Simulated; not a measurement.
# A breaking trace: 1-atom Al bridge, between Al (111) faces with pyramids, part 4 of 7

When does the contact break, and what does it conduct before?

DFT PBE, plane waves, PAW; relaxation of a junction, electrodes held but for their tips (the session's first sound run).

So far, conductance of the junction (G₀): step 3 (the open system, displacement 0 Å) 1.01; step 5 (displacement 0.3 Å) 1.10; step 7 (displacement 0.6 Å) 1.09.

**8. Relaxation of the scattering region, displacement 0.9 Å**

This step: DFT PBE, plane waves, PAW; relaxation of a junction, electrodes held but for their tips.

The electrodes are moved to a displacement of 0.9 Å, starting from the last relaxed geometry, with the added length put in thirds behind each tip atom and into one gap between the tips; the free atoms then relax.

The cell differs from the one that the last finished run ended in (c 26.408 → 26.708 Å).

input.yaml reads:

```yaml
crystal:
  lattice:
    - [8.570134188, 0.0, 0.0]
    - [4.285067094, 7.4219539206, 0.0]
    - [0.0, 0.0, 26.7079869883]
  atoms:
    - { symbol: Al, position: [0.722222222, 0.722222222, 0.0] }
    - { symbol: Al, position: [0.722222222, 0.055555556, 0.0] }
    - { symbol: Al, position: [0.722222222, 0.388888889, 0.0] }
    - { symbol: Al, position: [0.055555556, 0.722222222, 0.0] }
    - { symbol: Al, position: [0.055555556, 0.055555556, 0.0] }
    - { symbol: Al, position: [0.055555556, 0.388888889, 0.0] }
    - { symbol: Al, position: [0.388888889, 0.722222222, 0.0] }
    - { symbol: Al, position: [0.388888889, 0.055555556, 0.0] }
    - { symbol: Al, position: [0.388888889, 0.388888889, 0.0] }
    - { symbol: Al, position: [0.833333334, 0.833333333, 0.087333242] }
    - { symbol: Al, position: [0.833333333, 0.166666667, 0.087333242] }
    - { symbol: Al, position: [0.833333333, 0.5, 0.087333242] }
    - { symbol: Al, position: [0.166666667, 0.833333333, 0.087333242] }
    - { symbol: Al, position: [0.166666667, 0.166666667, 0.087333242] }
    - { symbol: Al, position: [0.166666667, 0.5, 0.087333242] }
    - { symbol: Al, position: [0.5, 0.833333333, 0.087333242] }
    - { symbol: Al, position: [0.5, 0.166666667, 0.087333242] }
    - { symbol: Al, position: [0.5, 0.5, 0.087333242] }
    - { symbol: Al, position: [0.944444444, 0.944444444, 0.174666484] }
    - { symbol: Al, position: [0.944444444, 0.277777778, 0.174666484] }
    - { symbol: Al, position: [0.944444445, 0.611111111, 0.174666484] }
    - { symbol: Al, position: [0.277777778, 0.944444444, 0.174666484] }
    - { symbol: Al, position: [0.277777778, 0.277777778, 0.174666484] }
    - { symbol: Al, position: [0.277777778, 0.611111111, 0.174666484] }
    - { symbol: Al, position: [0.611111112, 0.944444444, 0.174666484] }
    - { symbol: Al, position: [0.611111111, 0.277777778, 0.174666484] }
    - { symbol: Al, position: [0.611111111, 0.611111111, 0.174666484] }
    - { symbol: Al, position: [0.38891982, 0.388907636, 0.256389348] }
    - { symbol: Al, position: [0.722182728, 0.38891467, 0.256389807] }
    - { symbol: Al, position: [0.38892326, 0.722177703, 0.256389584] }
    - { symbol: Al, position: [0.500015163, 0.500000191, 0.340299461] }
    - { symbol: Al, position: [0.500612262, 0.500000538, 0.452144411] }
    - { symbol: Al, position: [0.500045023, 0.499999912, 0.571784158] }
    - { symbol: Al, position: [0.611002596, 0.610991927, 0.656169019] }
    - { symbol: Al, position: [0.278026836, 0.610991991, 0.656167152] }
    - { symbol: Al, position: [0.611002668, 0.278016117, 0.65616812] }
    - { symbol: Al, position: [0.388888889, 0.388888889, 0.738000274] }
    - { symbol: Al, position: [0.388888889, 0.722222222, 0.738000274] }
    - { symbol: Al, position: [0.388888889, 0.055555556, 0.738000274] }
    - { symbol: Al, position: [0.722222222, 0.388888889, 0.738000274] }
    - { symbol: Al, position: [0.722222222, 0.722222222, 0.738000274] }
    - { symbol: Al, position: [0.722222222, 0.055555556, 0.738000274] }
    - { symbol: Al, position: [0.055555556, 0.388888889, 0.738000274] }
    - { symbol: Al, position: [0.055555556, 0.722222222, 0.738000274] }
    - { symbol: Al, position: [0.055555556, 0.055555556, 0.738000274] }
    - { symbol: Al, position: [0.5, 0.5, 0.825333516] }
    - { symbol: Al, position: [0.5, 0.833333333, 0.825333516] }
    - { symbol: Al, position: [0.5, 0.166666667, 0.825333516] }
    - { symbol: Al, position: [0.833333333, 0.5, 0.825333516] }
    - { symbol: Al, position: [0.833333334, 0.833333333, 0.825333516] }
    - { symbol: Al, position: [0.833333333, 0.166666667, 0.825333516] }
    - { symbol: Al, position: [0.166666667, 0.5, 0.825333516] }
    - { symbol: Al, position: [0.166666667, 0.833333333, 0.825333516] }
    - { symbol: Al, position: [0.166666667, 0.166666667, 0.825333516] }
    - { symbol: Al, position: [0.611111111, 0.611111111, 0.912666758] }
    - { symbol: Al, position: [0.611111112, 0.944444444, 0.912666758] }
    - { symbol: Al, position: [0.611111111, 0.277777778, 0.912666758] }
    - { symbol: Al, position: [0.944444445, 0.611111111, 0.912666758] }
    - { symbol: Al, position: [0.944444444, 0.944444444, 0.912666758] }
    - { symbol: Al, position: [0.944444444, 0.277777778, 0.912666758] }
    - { symbol: Al, position: [0.277777778, 0.611111111, 0.912666758] }
    - { symbol: Al, position: [0.277777778, 0.944444444, 0.912666758] }
    - { symbol: Al, position: [0.277777778, 0.277777778, 0.912666758] }
kpoints:
  mp_grid: { grid: [2, 2, 1] }
scf:
  occupations: { method: fermi_dirac, width: 0.1 }
hamiltonian:
  xc: pbe
relax:
  constraints:
    - { sites: [0, 1, 2, 3, 4, 5, 6, 7, 8, 9, 10, 11, 12, 13, 14, 15, 16, 17, 18, 19, 20, 21, 22, 23, 24, 25, 26, 36, 37, 38, 39, 40, 41, 42, 43, 44, 45, 46, 47, 48, 49, 50, 51, 52, 53, 54, 55, 56, 57, 58, 59, 60, 61, 62] }
  f_tol: 0.05
  max_steps: 45
```

Run with:

```console
$ dft run input.yaml --threads 16 --pin off --max-ram 61440MiB --backend cuda --events-out ev --progress --plain --runs-dir out --max-vram 78GiB
```

Numbers of over 12 decimals in the logs are rounded to 6 here.

The program printed:

```text
[...]
Crystal: 63 atoms, lattice volume = 1698.819 Å³
Basis set: ecut = 420 eV, 33239 PW (Γ), exchange–correlation on 120×120×360 points (8 copies of the dense FFT grid, shifted against one another)
Bands: 158, of which v1, the nominal top of the filled ones, is band 95 counted from 1 (94 counted from 0)
Symmetry: 1 space group operations
[...]
k-points: 4
[...]
- { symbol: Al, position: [0.722222, 0.388889, 0.0] }
    - { symbol: Al, position: [0.055556, 0.722222222, 0.0] }
    - { symbol: Al, position: [0.055556, 0.055556, 0.0] }
    - { symbol: Al, position: [0.055556, 0.388889, 0.0] }
    - { symbol: Al, position: [0.388889, 0.722222222, 0.0] }
    - { symbol: Al, position: [0.388889, 0.055556, 0.0] }
[...]
- { symbol: Al, position: [0.944444, 0.277777778, 0.912667] }
    - { symbol: Al, position: [0.277778, 0.611111111, 0.912667] }
    - { symbol: Al, position: [0.277778, 0.944444, 0.912667] }
    - { symbol: Al, position: [0.277778, 0.277777778, 0.912667] }
[key lines of the parts left out:]
SCF converged after 6 iterations
```

It took 2.3 s on 1 × NVIDIA GB200 with 16 threads of Arm Neoverse V2, shared host; peak memory 1.3 GiB.

Relaxation path:

| step | energy less that of the first step (eV) | largest force component (eV/Å) |
| --- | --- | --- |
| 1 | 0.0000 | 0.4526 |
| 2 | -0.0303 | 0.1688 |
| 3 | -0.0382 | 0.0293 |

The atoms that moved most (Å):

| atom | dx | dy | dz | length |
| --- | --- | --- | --- | --- |
| Al31 | 0.000 | 0.000 | -0.099 | 0.099 |
| Al33 | 0.000 | 0.000 | 0.088 | 0.088 |
| Al32 | -0.004 | 0.000 | -0.011 | 0.012 |

The largest force component on a free atom ends at 0.029 eV/Å, under the limit of 0.05. The apex atoms end 6.37 Å apart, and their nearest bridge atoms lie at 3.08 Å (Al–Al) and 3.29 Å (Al–Al).

**9. The open system, displacement 0.9 Å**

This step: DFT PBE, plane waves, PAW; transmission of a junction between electrodes.

The transmission is computed for this geometry in the same way.

input.yaml, as its differences from that of step 8:

```diff
@@ -33,11 +33,11 @@
     - { symbol: Al, position: [0.611111111, 0.611111111, 0.174666484] }
-    - { symbol: Al, position: [0.38891982, 0.388907636, 0.256389348] }
-    - { symbol: Al, position: [0.722182728, 0.38891467, 0.256389807] }
-    - { symbol: Al, position: [0.38892326, 0.722177703, 0.256389584] }
-    - { symbol: Al, position: [0.500015163, 0.500000191, 0.340299461] }
-    - { symbol: Al, position: [0.500612262, 0.500000538, 0.452144411] }
-    - { symbol: Al, position: [0.500045023, 0.499999912, 0.571784158] }
-    - { symbol: Al, position: [0.611002596, 0.610991927, 0.656169019] }
-    - { symbol: Al, position: [0.278026836, 0.610991991, 0.656167152] }
-    - { symbol: Al, position: [0.611002668, 0.278016117, 0.65616812] }
+    - { symbol: Al, position: [0.3888950595, 0.3888915257, 0.2563469779] }
+    - { symbol: Al, position: [0.7222160551, 0.3888937929, 0.2563472648] }
+    - { symbol: Al, position: [0.3888962183, 0.7222147379, 0.2563471199] }
+    - { symbol: Al, position: [0.5000015484, 0.5000000038, 0.3366003996] }
+    - { symbol: Al, position: [0.5001708554, 0.5000001407, 0.4517370688] }
+    - { symbol: Al, position: [0.5000128632, 0.4999999803, 0.5750609836] }
+    - { symbol: Al, position: [0.61097041, 0.6109673277, 0.656158702] }
+    - { symbol: Al, position: [0.2780686517, 0.6109671092, 0.6561580288] }
+    - { symbol: Al, position: [0.6109702497, 0.2780654586, 0.6561583512] }
     - { symbol: Al, position: [0.388888889, 0.388888889, 0.738000274] }
@@ -70,3 +70,3 @@
 kpoints:
-  mp_grid: { grid: [2, 2, 1] }
+  mp_grid: { grid: [4, 4, 1] }
 scf:
@@ -75,6 +75,10 @@
   xc: pbe
-relax:
-  constraints:
-    - { sites: [0, 1, 2, 3, 4, 5, 6, 7, 8, 9, 10, 11, 12, 13, 14, 15, 16, 17, 18, 19, 20, 21, 22, 23, 24, 25, 26, 36, 37, 38, 39, 40, 41, 42, 43, 44, 45, 46, 47, 48, 49, 50, 51, 52, 53, 54, 55, 56, 57, 58, 59, 60, 61, 62] }
-  f_tol: 0.05
-  max_steps: 45
+output:
+  transmission:
+    leads: [[54, 0]]
+    e_range: [-0.42, 0.42]
+    de: 0.035
+    kmesh: [4, 4]
+  write_potential: true
+  write_density: true
+  volumetric_format: npy
```

The program printed:

```text
[...]
Crystal: 63 atoms, lattice volume = 1698.819 Å³
Basis set: ecut = 420 eV, 33239 PW (Γ)
Bands: 158, of which v1, the nominal top of the filled ones, is band 95 counted from 1 (94 counted from 0)
Symmetry: 1 space group operations
[...]
k-points: 10 of 16 (time reversal used)
[...]
SCF converged after 10 iterations
[...]
--- Transmission ---
  basis      : 559 plane waves across, 33 finite elements along
  points     : 10, standing for a mesh of 4 x 4
  on the GPU : 10 of these points
[...]
filled         : 0.6 meV under the level at which it is neutral
    channels       : 1.206250e1 a spin
[...]
junction   : crystal 0 to crystal 0, -0.47 to 23.91 Å
    transmission   : 9.858587e-1 a spin
[...]
resistance     : 7.6308e-3 Ω µm² beyond half of each lead's own
```

It took 83 s on 1 × NVIDIA GB200 with 16 threads; peak memory 7.4 GiB.

The conductance is 0.987 G₀. The conductance is 0.91 times that of the last run that gave one. The lead's Hamiltonian steps by 26.3 meV, which the program calls too much for a lead. The largest term of the program's error estimate is over 1000 %, from the steps of its leads' Hamiltonians or their offsets.

**10. Relaxing the junction, displacement 1.2 Å**

This step: DFT PBE, plane waves, PAW; relaxation of a junction, electrodes held but for their tips.

The electrodes are moved to a displacement of 1.2 Å, starting from the last relaxed geometry, with the added length put in thirds behind each tip atom and into one gap between the tips; the free atoms then relax.

The cell differs from the one that the last finished run ended in (c 26.708 → 27.008 Å).

input.yaml reads:

```yaml
crystal:
  lattice:
    - [8.570134188, 0.0, 0.0]
    - [4.285067094, 7.4219539206, 0.0]
    - [0.0, 0.0, 27.0079869883]
  atoms:
    - { symbol: Al, position: [0.722222222, 0.722222222, 0.0] }
    - { symbol: Al, position: [0.722222222, 0.055555556, 0.0] }
    - { symbol: Al, position: [0.722222222, 0.388888889, 0.0] }
    - { symbol: Al, position: [0.055555556, 0.722222222, 0.0] }
    - { symbol: Al, position: [0.055555556, 0.055555556, 0.0] }
    - { symbol: Al, position: [0.055555556, 0.388888889, 0.0] }
    - { symbol: Al, position: [0.388888889, 0.722222222, 0.0] }
    - { symbol: Al, position: [0.388888889, 0.055555556, 0.0] }
    - { symbol: Al, position: [0.388888889, 0.388888889, 0.0] }
    - { symbol: Al, position: [0.833333334, 0.833333333, 0.08636316] }
    - { symbol: Al, position: [0.833333333, 0.166666667, 0.08636316] }
    - { symbol: Al, position: [0.833333333, 0.5, 0.08636316] }
    - { symbol: Al, position: [0.166666667, 0.833333333, 0.08636316] }
    - { symbol: Al, position: [0.166666667, 0.166666667, 0.08636316] }
    - { symbol: Al, position: [0.166666667, 0.5, 0.08636316] }
    - { symbol: Al, position: [0.5, 0.833333333, 0.08636316] }
    - { symbol: Al, position: [0.5, 0.166666667, 0.08636316] }
    - { symbol: Al, position: [0.5, 0.5, 0.08636316] }
    - { symbol: Al, position: [0.944444444, 0.944444444, 0.172726319] }
    - { symbol: Al, position: [0.944444444, 0.277777778, 0.172726319] }
    - { symbol: Al, position: [0.944444445, 0.611111111, 0.172726319] }
    - { symbol: Al, position: [0.277777778, 0.944444444, 0.172726319] }
    - { symbol: Al, position: [0.277777778, 0.277777778, 0.172726319] }
    - { symbol: Al, position: [0.277777778, 0.611111111, 0.172726319] }
    - { symbol: Al, position: [0.611111112, 0.944444444, 0.172726319] }
    - { symbol: Al, position: [0.611111111, 0.277777778, 0.172726319] }
    - { symbol: Al, position: [0.611111111, 0.611111111, 0.172726319] }
    - { symbol: Al, position: [0.388895059, 0.388891526, 0.25349952] }
    - { symbol: Al, position: [0.722216055, 0.388893793, 0.253499804] }
    - { symbol: Al, position: [0.388896218, 0.722214738, 0.253499661] }
    - { symbol: Al, position: [0.500001548, 0.500000004, 0.33656411] }
    - { symbol: Al, position: [0.500170855, 0.500000141, 0.450421861] }
    - { symbol: Al, position: [0.500012863, 0.49999998, 0.576078524] }
    - { symbol: Al, position: [0.61097041, 0.610967328, 0.659978031] }
    - { symbol: Al, position: [0.278068652, 0.610967109, 0.659977365] }
    - { symbol: Al, position: [0.61097025, 0.278065459, 0.659977684] }
    - { symbol: Al, position: [0.388888889, 0.388888889, 0.740910521] }
    - { symbol: Al, position: [0.388888889, 0.722222222, 0.740910521] }
    - { symbol: Al, position: [0.388888889, 0.055555556, 0.740910521] }
    - { symbol: Al, position: [0.722222222, 0.388888889, 0.740910521] }
    - { symbol: Al, position: [0.722222222, 0.722222222, 0.740910521] }
    - { symbol: Al, position: [0.722222222, 0.055555556, 0.740910521] }
    - { symbol: Al, position: [0.055555556, 0.388888889, 0.740910521] }
    - { symbol: Al, position: [0.055555556, 0.722222222, 0.740910521] }
    - { symbol: Al, position: [0.055555556, 0.055555556, 0.740910521] }
    - { symbol: Al, position: [0.5, 0.5, 0.827273681] }
    - { symbol: Al, position: [0.5, 0.833333333, 0.827273681] }
    - { symbol: Al, position: [0.5, 0.166666667, 0.827273681] }
    - { symbol: Al, position: [0.833333333, 0.5, 0.827273681] }
    - { symbol: Al, position: [0.833333334, 0.833333333, 0.827273681] }
    - { symbol: Al, position: [0.833333333, 0.166666667, 0.827273681] }
    - { symbol: Al, position: [0.166666667, 0.5, 0.827273681] }
    - { symbol: Al, position: [0.166666667, 0.833333333, 0.827273681] }
    - { symbol: Al, position: [0.166666667, 0.166666667, 0.827273681] }
    - { symbol: Al, position: [0.611111111, 0.611111111, 0.91363684] }
    - { symbol: Al, position: [0.611111112, 0.944444444, 0.91363684] }
    - { symbol: Al, position: [0.611111111, 0.277777778, 0.91363684] }
    - { symbol: Al, position: [0.944444445, 0.611111111, 0.91363684] }
    - { symbol: Al, position: [0.944444444, 0.944444444, 0.91363684] }
    - { symbol: Al, position: [0.944444444, 0.277777778, 0.91363684] }
    - { symbol: Al, position: [0.277777778, 0.611111111, 0.91363684] }
    - { symbol: Al, position: [0.277777778, 0.944444444, 0.91363684] }
    - { symbol: Al, position: [0.277777778, 0.277777778, 0.91363684] }
kpoints:
  mp_grid: { grid: [2, 2, 1] }
scf:
  occupations: { method: fermi_dirac, width: 0.1 }
hamiltonian:
  xc: pbe
relax:
  constraints:
    - { sites: [0, 1, 2, 3, 4, 5, 6, 7, 8, 9, 10, 11, 12, 13, 14, 15, 16, 17, 18, 19, 20, 21, 22, 23, 24, 25, 26, 36, 37, 38, 39, 40, 41, 42, 43, 44, 45, 46, 47, 48, 49, 50, 51, 52, 53, 54, 55, 56, 57, 58, 59, 60, 61, 62] }
  f_tol: 0.05
  max_steps: 45
```

The program printed:

```text
[...]
Crystal: 63 atoms, lattice volume = 1717.901 Å³
Basis set: ecut = 420 eV, 33589 PW (Γ), exchange–correlation on 120×120×384 points (8 copies of the dense FFT grid, shifted against one another)
Bands: 158, of which v1, the nominal top of the filled ones, is band 95 counted from 1 (94 counted from 0)
Symmetry: 1 space group operations
[...]
k-points: 4
[...]
- { symbol: Al, position: [0.722222, 0.388889, 0.0] }
    - { symbol: Al, position: [0.055556, 0.722222222, 0.0] }
    - { symbol: Al, position: [0.055556, 0.055556, 0.0] }
    - { symbol: Al, position: [0.055556, 0.388889, 0.0] }
    - { symbol: Al, position: [0.388888889, 0.722222222, 0.0] }
    - { symbol: Al, position: [0.388889, 0.055556, 0.0] }
[...]
- { symbol: Al, position: [0.944444, 0.277777778, 0.913637] }
    - { symbol: Al, position: [0.277778, 0.611111111, 0.913637] }
    - { symbol: Al, position: [0.277778, 0.944444, 0.913637] }
    - { symbol: Al, position: [0.277778, 0.277777778, 0.913637] }
[key lines of the parts left out:]
SCF converged after 4 iterations
```

Elapsed: 3.5 s, on 1 × NVIDIA GB200 with 16 threads; peak memory 1.3 GiB; 11 s of CPU time.

The largest force component on a free atom ends at 0.033 eV/Å, under the limit of 0.05. The apex atoms end 6.77 Å apart, and their nearest bridge atoms lie at 2.83 Å (Al–Al) and 3.94 Å (Al–Al).

**11. Transmission between the leads, displacement 1.2 Å**

This step: DFT PBE, plane waves, PAW; transmission of a junction between electrodes.

The transmission is computed for this geometry in the same way.

input.yaml, as its differences from that of step 10:

```diff
@@ -33,11 +33,11 @@
     - { symbol: Al, position: [0.611111111, 0.611111111, 0.172726319] }
-    - { symbol: Al, position: [0.388895059, 0.388891526, 0.25349952] }
-    - { symbol: Al, position: [0.722216055, 0.388893793, 0.253499804] }
-    - { symbol: Al, position: [0.388896218, 0.722214738, 0.253499661] }
-    - { symbol: Al, position: [0.500001548, 0.500000004, 0.33656411] }
-    - { symbol: Al, position: [0.500170855, 0.500000141, 0.450421861] }
-    - { symbol: Al, position: [0.500012863, 0.49999998, 0.576078524] }
-    - { symbol: Al, position: [0.61097041, 0.610967328, 0.659978031] }
-    - { symbol: Al, position: [0.278068652, 0.610967109, 0.659977365] }
-    - { symbol: Al, position: [0.61097025, 0.278065459, 0.659977684] }
+    - { symbol: Al, position: [0.3881556023, 0.3881566583, 0.2529120628] }
+    - { symbol: Al, position: [0.723687047, 0.3881557545, 0.2529122086] }
+    - { symbol: Al, position: [0.3881550341, 0.7236874148, 0.2529121455] }
+    - { symbol: Al, position: [0.5000008887, 0.4999998722, 0.329898714] }
+    - { symbol: Al, position: [0.4999599016, 0.4999999493, 0.434780559] }
+    - { symbol: Al, position: [0.49999796, 0.5000001522, 0.5807205559] }
+    - { symbol: Al, position: [0.6113826977, 0.6113833926, 0.6602743605] }
+    - { symbol: Al, position: [0.2772337108, 0.6113830228, 0.6602744881] }
+    - { symbol: Al, position: [0.6113826315, 0.2772338171, 0.6602744375] }
     - { symbol: Al, position: [0.388888889, 0.388888889, 0.740910521] }
@@ -70,3 +70,3 @@
 kpoints:
-  mp_grid: { grid: [2, 2, 1] }
+  mp_grid: { grid: [4, 4, 1] }
 scf:
@@ -75,6 +75,10 @@
   xc: pbe
-relax:
-  constraints:
-    - { sites: [0, 1, 2, 3, 4, 5, 6, 7, 8, 9, 10, 11, 12, 13, 14, 15, 16, 17, 18, 19, 20, 21, 22, 23, 24, 25, 26, 36, 37, 38, 39, 40, 41, 42, 43, 44, 45, 46, 47, 48, 49, 50, 51, 52, 53, 54, 55, 56, 57, 58, 59, 60, 61, 62] }
-  f_tol: 0.05
-  max_steps: 45
+output:
+  transmission:
+    leads: [[54, 0]]
+    e_range: [-0.42, 0.42]
+    de: 0.035
+    kmesh: [4, 4]
+  write_potential: true
+  write_density: true
+  volumetric_format: npy
```

The program printed:

```text
[...]
Crystal: 63 atoms, lattice volume = 1717.901 Å³
Basis set: ecut = 420 eV, 33589 PW (Γ)
Bands: 158, of which v1, the nominal top of the filled ones, is band 95 counted from 1 (94 counted from 0)
Symmetry: 1 space group operations
[...]
k-points: 10 of 16 (time reversal used)
[...]
SCF converged after 8 iterations
[...]
--- Transmission ---
  basis      : 559 plane waves across, 34 finite elements along
  points     : 10, standing for a mesh of 4 x 4
  on the GPU : 10 of these points
[...]
filled         : 0.5 meV under the level at which it is neutral
    channels       : 1.206250e1 a spin
[...]
junction   : crystal 0 to crystal 0, -0.47 to 24.21 Å
    transmission   : 5.906248e-1 a spin
[...]
resistance     : 1.3238e-2 Ω µm² beyond half of each lead's own
```

The job ended after 86 s (1 × NVIDIA GB200 with 16 threads; peak memory 7.1 GiB; 11 min of CPU time).

Table of transmission, one spin by energy, zero at the Fermi level:

| energy (eV) | transmission, one spin |
| --- | --- |
| -0.420 | 0.724 |
| -0.385 | 0.715 |
| -0.350 | 0.700 |
| -0.315 | 0.691 |
| -0.280 | 0.674 |
| -0.245 | 0.666 |
| -0.210 | 0.652 |
| -0.175 | 0.642 |
| -0.140 | 0.632 |
| -0.105 | 0.633 |
| -0.070 | 0.624 |
| -0.035 | 0.610 |
| 0.000 | 0.591 |
| 0.035 | 0.570 |
| 0.070 | 0.554 |
| 0.105 | 0.543 |
| 0.140 | 0.537 |
| 0.175 | 0.537 |
| 0.210 | 0.549 |
| 0.245 | 0.556 |
| 0.280 | 0.567 |
| 0.315 | 0.588 |
| 0.350 | 0.577 |
| 0.385 | 0.583 |
| 0.420 | 0.606 |

The conductance is 0.590 G₀. The conductance is 0.60 times that of the last run that gave one. The lead's Hamiltonian steps by 25.3 meV, which the program calls too much for a lead. The largest term of the program's error estimate is 14 %, from the k-mesh.

(Part 4 of 7 ends here.)

[Logs are printed without paths, hosts, clocks, repeated set-up lines and the standing remarks that a program may print on its own settings, such as how far it seeks lower states.]

[Hosts, paths, dates, database ids (printed as entryN), source tags and the programs' standing remarks are cut or masked in the printed files.]
